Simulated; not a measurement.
# Ab initio melt-quench of Bi7.4O65.4Te27.2 (162 atoms), part 2 of 5

Aim: cool Bi7.4O65.4Te27.2 (162 atoms) from the melt with forces from DFT, and see what structure freezes in.

Kohn-Sham DFT, PBE+D3(BJ), PAW (set soft_2, large core), plane waves.

The cell: 12 Bi, 106 O and 44 Te. The Brillouin zone is sampled at Γ only, in a cell whose shortest periodic width is 14 Å. No spin–orbit coupling is included.

So far. Step 3 (Melting at 1800 K): Over the second half of 600 fs the temperature averages 2008 K, falling from about 2194 to 1931 K (means over the first and last quarter of that half). From first frame to last O has the largest mean square displacement, 4.8 Å² at the end; the farthest move is 4.37 Å. By the end of the lags followed (0.30 ps), the least mobile element has a mean square displacement of 0.62 Å², too little over such short lags to show that the memory of the start is lost.

## (4) Liquid at 1350 K

The hot cell is sampled with a Nosé–Hoover thermostat, which disturbs diffusion little, and with stress on.

input.yaml

```yaml
crystal:
  lattice:
    - [13.9311, 0.0, 0.0]
    - [0.0, 13.9311, 0.0]
    - [0.0, 0.0, 13.9311]
  atoms:
    - { symbol: Bi, position: [0.45534, 0.12776, 0.67223] }
    - { symbol: Bi, position: [0.36484, 0.67357, 0.43888] }
    - { symbol: Bi, position: [0.10067, 0.92502, 0.07421] }
    - { symbol: Bi, position: [0.97914, 0.8856, 0.33784] }
    - { symbol: Bi, position: [0.95724, 0.30107, 0.81873] }
    - { symbol: Bi, position: [0.77754, 0.6519, 0.92047] }
    - { symbol: Bi, position: [0.71207, 0.09261, 0.75764] }
    - { symbol: Bi, position: [0.34149, 0.98414, 0.04762] }
    - { symbol: Bi, position: [0.17758, 0.06334, 0.57292] }
    - { symbol: Bi, position: [0.46368, 0.5926, 0.05066] }
    - { symbol: Bi, position: [0.61646, 0.57736, 0.39148] }
    - { symbol: Bi, position: [0.95616, 0.59577, 0.28682] }
    - { symbol: O, position: [0.23762, 0.89998, 0.95651] }
    - { symbol: O, position: [0.4212, 0.70395, 0.77622] }
    - { symbol: O, position: [0.16089, 0.12901, 0.70916] }
    - { symbol: O, position: [0.59333, 0.44234, 0.98682] }
    - { symbol: O, position: [0.81103, 0.48689, 0.94123] }
    - { symbol: O, position: [0.56315, 0.83065, 0.95595] }
    - { symbol: O, position: [0.45028, 0.36562, 0.33948] }
    - { symbol: O, position: [0.16873, 0.69012, 0.55352] }
    - { symbol: O, position: [0.27948, 0.53566, 0.50851] }
    - { symbol: O, position: [0.99552, 0.41463, 0.40109] }
    - { symbol: O, position: [0.16864, 0.96748, 0.7237] }
    - { symbol: O, position: [0.16957, 0.75622, 0.10667] }
    - { symbol: O, position: [0.38497, 0.48644, 0.12936] }
    - { symbol: O, position: [0.17802, 0.10221, 0.00945] }
    - { symbol: O, position: [0.40288, 0.26902, 0.72319] }
    - { symbol: O, position: [0.1655, 0.6757, 0.75776] }
    - { symbol: O, position: [0.86646, 0.48085, 0.16014] }
    - { symbol: O, position: [0.16354, 0.92007, 0.39809] }
    - { symbol: O, position: [0.02074, 0.01047, 0.83039] }
    - { symbol: O, position: [0.35981, 0.13652, 0.0955] }
    [... 124 atom lines left out ...]
    - { symbol: Te, position: [0.51965, 0.59201, 0.81652] }
    - { symbol: Te, position: [0.36788, 0.25527, 0.16012] }
    - { symbol: Te, position: [0.81942, 0.9218, 0.60232] }
    - { symbol: Te, position: [0.69658, 0.40298, 0.92023] }
    - { symbol: Te, position: [0.73971, 0.97016, 0.33929] }
    - { symbol: Te, position: [0.80295, 0.29858, 0.19947] }
kpoints:
  mp_grid: { grid: [1, 1, 1] }
hamiltonian:
  xc: pbe
  pseudopotentials: { kind: paw, core: large }
  dispersion: d3bj
scf:
  occupations: { method: fermi_dirac, width: 0.116 }
output:
  forces: true
  stress: true
md:
  timestep: 2
  n_steps: 260
  ensemble: nvt_nose_hoover
  temperature: 1350
  initial_velocities: maxwell_boltzmann
  seed: 1712
```

Command:

```console
$ dft run input.yaml --threads 32 --pin off --max-ram 92160MiB --backend cuda --events-out ev --progress --plain --runs-dir out --max-vram 78GiB
```

Numbers of over 12 decimals in the logs are rounded to 6 here.

The program printed:

```text
[...]
Warning: output.stress: scf.convergence.dr2_threshold = 1e-7 eV (the SCF's general default) is looser than the 1.08e-8 eV advised for a printed stress (1e-10 eV for each atom of the cell: 162, of which 108 are counted). What an SCF threshold leaves in a stress goes as its square root, and in the free energy as the threshold itself, and one threshold admits the most on a small cell: [...]
[...]
Crystal: 162 atoms, lattice volume = 2703.686 Å³
Basis set: ecut = 420 eV, 52635 PW (Γ), exchange–correlation on 192×192×192 points (8 copies of the dense FFT grid, shifted against one another)
Bands: 707, of which v1, the nominal top of the filled ones, is band 540 counted from 1 (539 counted from 0)
Symmetry: 1 space group operations
k-points: 1
[...]
SCF iter   1: F=—  HF=-426430.418395 eV  |F-HF|=—  |Δ(HF+E_count)|=         —  Δρ=9.33e-2  dr2=4.64e2  ethr=3.10e-3  ⟨swp⟩=6.0  Hψ=2815  notcnv=0  defer=13
[...]
SCF iter   2: F=—  HF=-426596.381651 eV  |F-HF|=—  |Δ(HF+E_count)|=    1.66e2  Δρ=2.04e-1  dr2=2.00e3  ethr=3.10e-3  ⟨swp⟩=6.0  Hψ=2094  notcnv=0  defer=83  recentre
[...]
SCF 1 converged in 23 iterations: F = -426352.352350 eV  dr2 = 3.51e-8
[...]
md step    18: t =    36.00 fs  T =  1673.3 K  F+E_penalty+E_count = -426359.63998253 eV  E_kin = 34.822561 eV  conserved = -426324.28843094 eV  P_inst = 4.1193 GPa  (12 SCF iters, 3 dispersion substeps)
[... from here on, the SCF cycles and remarks between the steps are left out ...]
md step    45: t =    90.00 fs  T =  1665.1 K  F+E_penalty+E_count = -426362.66922517 eV  E_kin = 34.652442 eV  conserved = -426324.30149500 eV  P_inst = 3.5537 GPa  (11 SCF iters)
md step    72: t =   144.00 fs  T =  1609.6 K  F+E_penalty+E_count = -426365.06616541 eV  E_kin = 33.497381 eV  conserved = -426324.29897578 eV  P_inst = 3.2398 GPa  (9 SCF iters)
md step    99: t =   198.00 fs  T =  1517.6 K  F+E_penalty+E_count = -426366.03591637 eV  E_kin = 31.582324 eV  conserved = -426324.30014458 eV  P_inst = 3.3164 GPa  (9 SCF iters)
md step   126: t =   252.00 fs  T =  1400.9 K  F+E_penalty+E_count = -426366.57990231 eV  E_kin = 29.154752 eV  conserved = -426324.29498095 eV  P_inst = 2.1544 GPa  (9 SCF iters)
md step   153: t =   306.00 fs  T =  1491.3 K  F+E_penalty+E_count = -426371.57082673 eV  E_kin = 31.035815 eV  conserved = -426324.32458864 eV  P_inst = 2.1191 GPa  (10 SCF iters)
md step   180: t =   360.00 fs  T =  1420.8 K  F+E_penalty+E_count = -426372.90750221 eV  E_kin = 29.568783 eV  conserved = -426324.31836669 eV  P_inst = 4.4244 GPa  (19 SCF iters)
md step   207: t =   414.00 fs  T =  1322.4 K  F+E_penalty+E_count = -426373.63347365 eV  E_kin = 27.519613 eV  conserved = -426324.32213797 eV  P_inst = 3.5906 GPa  (9 SCF iters)
md step   225: t =   450.00 fs  T =  1278.7 K  F+E_penalty+E_count = -426373.98016566 eV  E_kin = 26.610549 eV  conserved = -426324.34231276 eV  P_inst = 1.9390 GPa  (8 SCF iters)
md step   228: t =   456.00 fs  T =  1315.3 K  F+E_penalty+E_count = -426374.87112115 eV  E_kin = 27.372150 eV  conserved = -426324.33093160 eV  P_inst = 2.2242 GPa  (7 SCF iters)
md step   231: t =   462.00 fs  T =  1345.8 K  F+E_penalty+E_count = -426375.64698342 eV  E_kin = 28.007512 eV  conserved = -426324.33614046 eV  P_inst = 2.5918 GPa  (7 SCF iters)
md step   234: t =   468.00 fs  T =  1350.5 K  F+E_penalty+E_count = -426375.88396271 eV  E_kin = 28.104839 eV  conserved = -426324.34159736 eV  P_inst = 2.8930 GPa  (6 SCF iters)
md step   237: t =   474.00 fs  T =  1316.8 K  F+E_penalty+E_count = -426375.29612000 eV  E_kin = 27.403093 eV  conserved = -426324.32610023 eV  P_inst = 3.1174 GPa  (8 SCF iters)
md step   240: t =   480.00 fs  T =  1320.6 K  F+E_penalty+E_count = -426375.50967997 eV  E_kin = 27.481961 eV  conserved = -426324.33874188 eV  P_inst = 3.1319 GPa  (12 SCF iters)
md step   243: t =   486.00 fs  T =  1311.0 K  F+E_penalty+E_count = -426375.42609290 eV  E_kin = 27.283289 eV  conserved = -426324.33731336 eV  P_inst = 3.1382 GPa  (7 SCF iters)
md step   246: t =   492.00 fs  T =  1306.3 K  F+E_penalty+E_count = -426375.42744915 eV  E_kin = 27.185693 eV  conserved = -426324.32746712 eV  P_inst = 2.9975 GPa  (7 SCF iters)
md step   249: t =   498.00 fs  T =  1344.4 K  F+E_penalty+E_count = -426376.34028265 eV  E_kin = 27.977304 eV  conserved = -426324.34435909 eV  P_inst = 2.5839 GPa  (7 SCF iters)
md step   252: t =   504.00 fs  T =  1342.8 K  F+E_penalty+E_count = -426376.41255981 eV  E_kin = 27.945615 eV  conserved = -426324.34393084 eV  P_inst = 2.3318 GPa  (8 SCF iters)
md step   255: t =   510.00 fs  T =  1294.7 K  F+E_penalty+E_count = -426375.50232730 eV  E_kin = 26.942943 eV  conserved = -426324.33575979 eV  P_inst = 2.4657 GPa  (9 SCF iters)
md step   258: t =   516.00 fs  T =  1252.0 K  F+E_penalty+E_count = -426374.70313148 eV  E_kin = 26.055162 eV  conserved = -426324.33504806 eV  P_inst = 2.7921 GPa  (9 SCF iters)
md step   259: t =   518.00 fs  T =  1244.4 K  F+E_penalty+E_count = -426374.57090103 eV  E_kin = 25.896111 eV  conserved = -426324.33535547 eV  P_inst = 2.8897 GPa  (9 SCF iters)
md step   260: t =   520.00 fs  T =  1239.8 K  F+E_penalty+E_count = -426374.50029790 eV  E_kin = 25.802248 eV  conserved = -426324.33380740 eV  P_inst = 2.9676 GPa  (13 SCF iters)
SCF converged after 13 iterations
Free energy (F): -426374.500298 eV
[...]
Internal energy: -426374.268770 eV  (E = F + TS)
E sigma→0 (E₀):  -426374.384534 eV
Entropy (-TS):   -0.231528 eV (-1.429 meV/atom)
Fermi energy:    6.811567 eV
[...]
--- Forces (eV/Å), atoms counted from 1 ---
[... 162 lines of forces left out ...]
  max |Σ_I F_I| component: 2.73e-4 eV/Å
--- Stress (GPa, compression-positive) ---
        2.043959      -0.229090       0.027016
       -0.229090       0.065317      -0.439458
        0.027016      -0.439458       3.716543
  P = ⅓ Tr σ = 1.9419 GPa (19.419 kbar)
--- MD trajectory: 260 steps, t = 0.0 → 520.0 fs ---
[...]
conserved energy: peak-to-peak 9.258e-2 eV (5.715e-4 eV/atom) over 520.0 fs
```

The job ended after 3.7 min (1 × NVIDIA GB200 with 32 threads of Arm Neoverse V2, shared host; peak memory 2 GiB).

That memory is the host's.

The program notes that the SCF threshold is loose for the stress.

The trajectory, sampled:

| time (fs) | T (K) | potential (meV/atom) | conserved (meV/atom) |
| --- | --- | --- | --- |
| 0.0 | 1350 | 0.0 | 0.00 |
| 36.0 | 1673 | -45.0 | -0.19 |
| 72.0 | 1398 | -21.9 | 0.01 |
| 108.0 | 1671 | -72.4 | -0.28 |
| 144.0 | 1610 | -78.5 | -0.25 |
| 174.0 | 1584 | -84.7 | -0.29 |
| 210.0 | 1528 | -90.3 | -0.37 |
| 246.0 | 1338 | -77.9 | -0.18 |
| 276.0 | 1512 | -110.1 | -0.29 |
| 312.0 | 1448 | -115.2 | -0.36 |
| 346.0 | 1413 | -121.9 | -0.43 |
| 378.0 | 1535 | -147.3 | -0.50 |
| 414.0 | 1322 | -131.4 | -0.40 |
| 450.0 | 1279 | -133.5 | -0.52 |
| 486.0 | 1311 | -142.4 | -0.49 |
| 520.0 | 1240 | -136.7 | -0.47 |

Mean square displacement from the first frame to the last: Bi 0.89 Å², O 2.1 Å², Te 1.1 Å².

The mean square displacement by time lag:

| time lag (fs) | Bi (Å²) | O (Å²) | Te (Å²) |
| --- | --- | --- | --- |
| 2 | 6.2e-5 | 9.2e-4 | 1.2e-4 |
| 12 | 0.00220 | 0.0313 | 0.00416 |
| 22 | 0.00727 | 0.0911 | 0.0135 |
| 34 | 0.0168 | 0.173 | 0.0303 |
| 44 | 0.0273 | 0.237 | 0.0481 |
| 54 | 0.0397 | 0.299 | 0.0687 |
| 66 | 0.0566 | 0.371 | 0.0963 |
| 76 | 0.0722 | 0.426 | 0.121 |
| 88 | 0.0921 | 0.485 | 0.151 |
| 98 | 0.109 | 0.531 | 0.177 |
| 108 | 0.127 | 0.577 | 0.203 |
| 120 | 0.149 | 0.632 | 0.234 |
| 130 | 0.168 | 0.676 | 0.259 |
| 140 | 0.187 | 0.716 | 0.284 |
| 152 | 0.209 | 0.762 | 0.313 |
| 162 | 0.228 | 0.800 | 0.337 |
| 174 | 0.249 | 0.843 | 0.365 |
| 184 | 0.267 | 0.878 | 0.388 |
| 194 | 0.284 | 0.913 | 0.411 |
| 206 | 0.303 | 0.959 | 0.437 |
| 216 | 0.319 | 0.998 | 0.459 |
| 226 | 0.334 | 1.04 | 0.481 |
| 238 | 0.353 | 1.08 | 0.508 |
| 248 | 0.369 | 1.12 | 0.529 |
| 260 | 0.389 | 1.16 | 0.555 |

Over the second half of 520 fs the temperature averages 1393 K, falling from about 1485 to 1311 K (means over the first and last quarter of that half). The conserved energy stays within 0.57 meV/atom, peak to peak. From first frame to last O has the largest mean square displacement, 2.1 Å² at the end; the farthest move is 4.74 Å. By the end of the lags followed (0.26 ps), the least mobile element has a mean square displacement of 0.39 Å², too little over such short lags to show that the memory of the start is lost. The potential energy still drifts by -17 meV/atom between the last two quarters, so the cell isn't at equilibrium and its averages are those of a relaxing fluid. The run spans 0.52 ps, too short for its means to be equilibrium values.

## (5) Local order late in the run

The g(r) is a mean over the second half; what follows it is taken at the last frame.

Density 6.03 g/cm³, 16.69 Å³ an atom.

Mean of 15 frames. g(r), total and by pair (bins of 0.2 Å):

| r (Å) | total | O-O | O-Te | O-Bi | Te-Te | Te-Bi | Bi-Bi |
| --- | --- | --- | --- | --- | --- | --- | --- |
| 1.40 | 0.04 | 0.10 | 0.00 | 0.00 | 0.00 | 0.00 | 0.00 |
| 1.60 | 0.03 | 0.07 | 0.01 | 0.00 | 0.00 | 0.00 | 0.00 |
| 1.80 | 0.82 | 0.00 | 2.29 | 0.02 | 0.00 | 0.00 | 0.00 |
| 2.00 | 1.59 | 0.00 | 4.29 | 0.70 | 0.00 | 0.00 | 0.00 |
| 2.20 | 0.91 | 0.04 | 1.62 | 3.25 | 0.00 | 0.00 | 0.00 |
| 2.40 | 0.85 | 0.46 | 1.02 | 2.95 | 0.00 | 0.00 | 0.00 |
| 2.60 | 1.08 | 1.44 | 0.72 | 2.09 | 0.02 | 0.00 | 0.00 |
| 2.80 | 1.21 | 2.01 | 0.67 | 1.02 | 0.02 | 0.00 | 0.00 |
| 3.00 | 1.02 | 1.74 | 0.58 | 0.61 | 0.19 | 0.06 | 0.00 |
| 3.20 | 0.93 | 1.39 | 0.64 | 0.53 | 0.64 | 0.40 | 0.00 |
| 3.40 | 0.89 | 0.99 | 0.70 | 0.42 | 1.46 | 1.79 | 0.00 |
| 3.60 | 0.95 | 0.87 | 0.73 | 0.44 | 2.12 | 2.83 | 1.07 |
| 3.80 | 0.93 | 0.78 | 0.79 | 0.67 | 1.82 | 2.71 | 1.37 |
| 4.00 | 0.98 | 0.79 | 0.96 | 0.78 | 1.84 | 2.17 | 1.11 |
| 4.20 | 1.02 | 0.88 | 1.04 | 1.04 | 1.46 | 1.47 | 0.84 |
| 4.40 | 1.12 | 0.98 | 1.22 | 1.14 | 1.03 | 1.50 | 1.82 |
| 4.60 | 1.11 | 1.02 | 1.29 | 1.13 | 0.80 | 0.84 | 1.76 |
| 4.80 | 1.05 | 1.02 | 1.15 | 1.26 | 0.60 | 0.86 | 0.30 |
| 5.00 | 1.02 | 1.02 | 1.08 | 1.19 | 0.82 | 0.58 | 0.12 |
| 5.20 | 1.01 | 1.06 | 1.03 | 1.09 | 0.84 | 0.46 | 0.07 |
| 5.40 | 0.96 | 1.02 | 0.93 | 0.99 | 0.99 | 0.48 | 0.20 |
| 5.60 | 0.94 | 1.01 | 0.94 | 0.92 | 0.74 | 0.73 | 0.63 |
| 5.80 | 0.98 | 0.99 | 1.02 | 0.95 | 0.85 | 0.90 | 0.98 |
| 6.00 | 0.97 | 0.97 | 0.99 | 1.03 | 0.87 | 1.00 | 0.44 |
| 6.20 | 0.98 | 0.98 | 0.97 | 0.99 | 0.90 | 1.16 | 0.49 |
| 6.40 | 0.98 | 0.98 | 0.97 | 1.04 | 0.94 | 1.06 | 0.88 |
| 6.60 | 1.01 | 0.99 | 0.99 | 1.06 | 1.06 | 1.08 | 1.34 |
| 6.80 | 1.02 | 1.02 | 0.99 | 0.94 | 1.10 | 1.32 | 0.93 |

Bonds by pair of elements; cutoffs follow the first minimum of g(r), held within bounds set by covalent radii, and pairs that aren't listed don't count as bonded:

| pair A-B | cutoff (Å) | bonds | mean length (Å) | spread (Å) | shortest (Å) | B about A | A about B |
| --- | --- | --- | --- | --- | --- | --- | --- |
| O-Te | 2.49 | 168 | 2.06 | 0.187 | 1.73 | 1.58 | 3.82 |
| O-Bi | 2.85 | 67 | 2.43 | 0.212 | 1.99 | 0.632 | 5.58 |

The cutoff for O-Bi falls short of the minimum of g(r), so counts run low and odd coordinations can be artefacts.

How many atoms have how many bonded neighbours:

| element | mean | 1 | 2 | 3 | 4 | 5 | 6 | 9 |
| --- | --- | --- | --- | --- | --- | --- | --- | --- |
| Bi | 5.58 | 0 | 0 | 0 | 2 | 4 | 5 | 1 |
| O | 2.22 | 11 | 62 | 32 | 1 | 0 | 0 | 0 |
| Te | 3.82 | 0 | 1 | 15 | 20 | 7 | 1 | 0 |

(Continued in part 3 of 5.)

[Logs are printed without paths, hosts, clocks, repeated set-up lines and the standing remarks that a program may print on its own settings, such as how far it seeks lower states.]

[Hosts, paths, dates, database ids (printed as entryN), source tags and the programs' standing remarks are cut or masked in the printed files.]
